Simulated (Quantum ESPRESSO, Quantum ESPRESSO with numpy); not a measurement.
# Mg3PN (invented, antiperovskite type): deformation potentials from strained cells, part 2 of 2

What does a small strain do to the gap and valleys of Mg3PN (invented, antiperovskite type)? The cell was relaxed beforehand at this level; its volume lies 11.0 % under that of the starting entry.

Quantum ESPRESSO 7.5; DFT LDA, scalar-relativistic, plane waves, PseudoDojo norm-conserving pseudopotentials.

So far. Step 10 (Ground state of the strained cell: along z, -1 %): The run ends at a pressure of 1.04 GPa. Step 12 (Ground state of the strained cell: shear along [111] …): The run ends at a pressure of 0.07 GPa.

### Step 14. Ground state of the strained cell: shear along [111], -1 %

The opposite sign, so that central differences cancel the even orders.

The cell differs from the one that the last finished run ended in (α 88.8 → 91.1°, β 88.8 → 91.1°, γ 88.8 → 91.1°).

Contents of scf.in:

```
 &control
    calculation='scf',
    prefix='x',
    outdir='./tmp',
    pseudo_dir='./pseudo',
    tprnfor=.true.,
    tstress=.true.,
 /
 &system
    ibrav=0,
    nat=5,
    ntyp=3,
    ecutwfc=84.0,
    occupations='fixed',
    nbnd=22,
 /
 &electrons
    conv_thr=1.0d-10,
    mixing_beta=0.7,
    electron_maxstep=100,
 /
ATOMIC_SPECIES
 P      30.9738  P.upf
 N      14.0070  N.upf
 Mg     24.3050  Mg.upf
CELL_PARAMETERS angstrom
     4.109549730   -0.041095497   -0.041095497
    -0.041095497    4.109549730   -0.041095497
    -0.041095497   -0.041095497    4.109549730
ATOMIC_POSITIONS crystal
 P      0.000000000   0.000000000   0.000000000
 N      0.500000000   0.500000000   0.500000000
 Mg     0.500000000   0.500000000   0.000000000
 Mg     0.500000000   0.000000000   0.500000000
 Mg     0.000000000   0.500000000   0.500000000
K_POINTS automatic
 6 6 6 0 0 0
```

Started as:

```console
OMP_NUM_THREADS=1 mpirun -n 4 pw.x -nk 4 -in scf.in > scf.out
```

It took 21 s on 4 MPI ranks of Arm Neoverse V1, shared host; peak memory 0.16 GiB.

The run ends at a pressure of 0.07 GPa.

### Step 15. Strained cell: shear along [111], -1 %

Contents of bands.in:

```
 &control
  verbosity = 'high'
    calculation='bands',
    prefix='x',
    outdir='./tmp',
    pseudo_dir='./pseudo',
 /
 &system
  nbnd = 29
    ibrav=0,
    nat=5,
    ntyp=3,
    ecutwfc=84.0,
    occupations='fixed',
 /
 &electrons
  diago_full_acc = .true.
  diago_thr_init = 1.0d-9
    conv_thr=1.0d-10,
    mixing_beta=0.7,
    electron_maxstep=100,
 /
ATOMIC_SPECIES
 P      30.9738  P.upf
 N      14.0070  N.upf
 Mg     24.3050  Mg.upf
CELL_PARAMETERS angstrom
     4.109549730   -0.041095497   -0.041095497
    -0.041095497    4.109549730   -0.041095497
    -0.041095497   -0.041095497    4.109549730
ATOMIC_POSITIONS crystal
 P      0.000000000   0.000000000   0.000000000
 N      0.500000000   0.500000000   0.500000000
 Mg     0.500000000   0.500000000   0.000000000
 Mg     0.500000000   0.000000000   0.500000000
 Mg     0.000000000   0.500000000   0.500000000
K_POINTS crystal
 5
   0.000000000  0.000000000  0.000000000 1
   0.000000000  0.500000000  0.500000000 1
   0.500000000  0.000000000  0.500000000 1
   0.500000000  0.500000000  0.000000000 1
   0.000000000  0.000000000  0.000000000 1
```

Started as:

```console
OMP_NUM_THREADS=1 mpirun -n 4 pw.x -nk 4 -in bands.in > bands.out
```

It took 3.4 s on 4 MPI ranks; peak memory 0.16 GiB.

From the highest filled level of the list; bands 1 to 20 are filled. Levels at the listed points:

| k1 | k2 | k3 | band 18 (eV) | band 19 (eV) | band 20 (eV) | band 21 (eV) | band 22 (eV) | band 23 (eV) |
| --- | --- | --- | --- | --- | --- | --- | --- | --- |
| 0 | 0 | 0 | -0.1576 | -0.1576 | 0 | 1.591 | 1.591 | 2.015 |
| 0 | 0.5 | 0.5 | -1.087 | -0.9854 | -0.5346 | 1.702 | 2.506 | 3.948 |
| 0.5 | 0 | 0.5 | -1.087 | -0.9854 | -0.5346 | 1.702 | 2.506 | 3.948 |
| 0.5 | 0.5 | 0 | -1.087 | -0.9854 | -0.5346 | 1.702 | 2.506 | 3.948 |
| 0 | 0 | 0 | -0.1576 | -0.1576 | 0 | 1.591 | 1.591 | 2.015 |

### Step 16. Deformation potentials

Levels of different cells share no zero. Differences between bands need none; single edges are taken against the potential at the nuclei and a deep semicore band.

This step: DFT LDA, scalar-relativistic, plane waves, PseudoDojo norm-conserving pseudopotentials (Quantum ESPRESSO with numpy post-processing).

Numbers from this step:

* bulk modulus: 102.2 GPa
* conduction volume potential: 2.52 eV, from the deepest semicore band
* valence volume potential: 2.058 eV, from the deepest semicore band
* C11: 212.5 GPa
* C12: 46.8 GPa
* C44: 86.2 GPa
* shear deformation potential b: -0.883 eV (Bir-Pikus, valence band at Γ)
* shear deformation potential d: -2.727 eV (Bir-Pikus, valence band at Γ)
* effective acoustic potentials: 2.52, 3.95 eV, electrons and holes, as the scattering model takes them: the volume part, with a shear part where a uniaxial potential or b and d were obtained; below cubic symmetry the r.m.s. over the strain directions that were run, each counted once
* volume deformation potential of the gap: 0.462 eV, dE_gap/dlnV
* pressure coefficient of the gap: -4.5 meV/GPa

Central differences at +-0.01; hydro per unit volume strain; trig: xy = yz = xz; mean over a degenerate set; potential at the nuclei: smooth potential under a Gaussian of 0.2 Å, mean over atoms; neither reference gives absolute potentials. Deformation, by row:

| strain | band | point | kx (Å⁻¹) | ky (Å⁻¹) | kz (Å⁻¹) | dE/d(strain), from the electrostatic potential at the nuclei (eV) | the same from the deepest semicore band (eV) | lowest branch less the mean (eV) | highest branch less the mean (eV) |
| --- | --- | --- | --- | --- | --- | --- | --- | --- | --- |
| hydro | conduction | Γ | 0 | 0 | 0 | 2.303 | 2.52 | 0 | 0 |
| hydro | conduction | M | 0 | -0.764 | -0.764 | -0.873 | -0.656 | - | - |
| hydro | valence | Γ | 0 | 0 | 0 | 1.841 | 2.058 | 0 | 0 |
| zz | conduction | Γ | 0 | 0 | 0 | 2.3 | 2.982 | -5.639 | 5.639 |
| zz | conduction | M | 0 | -0.764 | -0.764 | -0.069 | 0.613 | - | - |
| zz | conduction | M | -0.764 | -0.764 | 0 | -2.468 | -1.786 | - | - |
| zz | valence | Γ | 0 | 0 | 0 | 1.844 | 2.526 | -1.765 | 0.883 |
| trig | conduction | Γ | 0 | 0 | 0 | -0.004 | -0.009 | 0 | 0 |
| trig | conduction | M | 0 | -0.764 | -0.764 | -0.363 | -0.369 | - | - |
| trig | valence | Γ | 0 | 0 | 0 | -0.014 | -0.019 | -9.445 | 4.723 |

One per cent more volume, by uniform scaling, moves the gap of 1.69 eV by +5 meV.

### Step 17. Summary of results

- bulk modulus: 102.2 GPa
- conduction volume potential: 2.52 eV, from the deepest semicore band
- valence volume potential: 2.058 eV, from the deepest semicore band
- C11: 212.5 GPa
- C12: 46.8 GPa
- C44: 86.2 GPa
- shear deformation potential b: -0.883 eV (Bir-Pikus, valence band at Γ)
- shear deformation potential d: -2.727 eV (Bir-Pikus, valence band at Γ)
- effective acoustic potentials: 2.52, 3.95 eV, electrons and holes, as the scattering model takes them: the volume part, with a shear part where a uniaxial potential or b and d were obtained; below cubic symmetry the r.m.s. over the strain directions that were run, each counted once
- volume deformation potential of the gap: 0.462 eV, dE_gap/dlnV
- pressure coefficient of the gap: -4.5 meV/GPa

**Reading.** The gap changes by 0.46 eV per unit of uniform volume strain, and by -4 meV per GPa of hydrostatic pressure. Uniform shrinking of the cell narrows the gap. Differences between bands need no reference. Shifts of a single edge depend on the reference, and neither one used here is absolute. The order of the valleys is fragile: by their volume potentials in LDA the M valley drops below the Γ valley at a volume change of about +4.1 %, while the starting entry lies at +12.4 %, beyond that point. The structure was built on a prototype and is not known to exist; its stability against other structures was not tested. Without spin–orbit coupling the valence top is threefold; the coupling would split off one band and change the heavy-hole masses.

[Launcher and loader lines and one remark on files are left out of these logs.]

[Logs are printed without paths, hosts, clocks, repeated set-up lines and the standing remarks that a program may print on its own settings, such as how far it seeks lower states.]

[Hosts, paths, dates, database ids (printed as entryN), source tags and the programs' standing remarks are cut or masked in the printed files.]
